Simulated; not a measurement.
## Zn2C (model cell, started as cuprite): heat capacity C_V against temperature, fitted and tested on a withheld row

System: Zn2C (model cell, started as cuprite), 2 C and 4 Zn in the cell, space group Pn-3m. Cell as run: a = 4.450, b = 4.450, c = 4.450 Å, angles 90.0, 90.0, 90.0°, 6 atoms. From the study “Zn2C (model cell, started as cuprite): phonons and vibrational spectra”.

Method: DFT r2SCAN, scalar-relativistic, plane waves, PAW. Settings shared by all rows: cutoff 500 eV, 6×6×6 k-mesh, 2×2×2 q-mesh, fixed occupations. The program's warnings: field response mesh resolution and phonon interpolation lacks quadrupole term. Without the field, the optical modes at Γ span 84 to 673 cm⁻¹. With the macroscopic field of the longitudinal modes the top of the zone-centre spectrum lies at 728 cm⁻¹, against 673 cm⁻¹ without it. The q mesh stands for a supercell only 8.9 Å across, so branches between the solved wavevectors are rough. The starting cell was built on a prototype and not taken from a measurement, so the phase need not exist. These are harmonic frequencies at zero temperature: anharmonic shifts, linewidths and thermal expansion are left out.

Harmonic thermodynamic functions per atom, from the density of states. Interpolated from a 2×2×2 q mesh, rough between the solved points.

Computed values, one withheld:

```csv
temperature (K),heat capacity C_V (J/mol-atom/K)
0,0.00
50,7.14
100,12.53
200,17.05
300,19.93
400,21.65
500,22.66
600,23.28
700,?
800,23.97
900,24.16
1000,24.30
```

Fit the rows given and predict the heat capacity C_V at temperature = 700 K.

**Law.** At high temperature the harmonic heat capacity approaches 3R as C_V = 3R (1 − Θ²/20T² + b/T⁴), a parabola in 1/T², with Θ the second-moment Debye temperature. Only rows above 0.85 × 3R are used. In symbols, C_V = c0 + c1 w + c2 w², w = 10⁴/T², with heat capacity C_V in J/mol-atom/K.

**Fit.** Least squares on 6 rows gives c0 = 24.9261, c1 = -64.4165 and c2 = 192.118.

```csv
temperature (K),w,computed,fit,computed − fit
400,0.0625,21.65,21.651,-0.001
500,0.04,22.66,22.657,0.003
600,0.027778,23.28,23.285,-0.005
800,0.015625,23.97,23.966,0.004
900,0.012346,24.16,24.160,0.000
1000,0.01,24.30,24.301,-0.001
```

The intercept, 24.93, stands against 3R = 24.94 J/(mol K). From the linear term, Θ = √(−20 × 10⁴ c1 / c0) = 719 K.

**Prediction.** At temperature = 700 K, w = 0.020408, so the law predicts 23.691 J/mol-atom/K. The computed value is 23.69 J/mol-atom/K, within one unit of its last digit of the prediction. The row lies between fitted rows, so this is an interpolation. The miss is of the size of the rounding of the printed values.

Run time: 4.6 min on 8 threads of Arm Neoverse V1, shared host (DFPT phonons, r2SCAN, Zn2C, 6 atoms, k-mesh 6×6×6, cutoff 500 eV, q-mesh 2×2×2).

[Logs are printed without paths, hosts, clocks, repeated set-up lines and the standing remarks that a program may print on its own settings, such as how far it seeks lower states.]

[Hosts, paths, dates, database ids (printed as entryN), source tags and the programs' standing remarks are cut or masked in the printed files.]
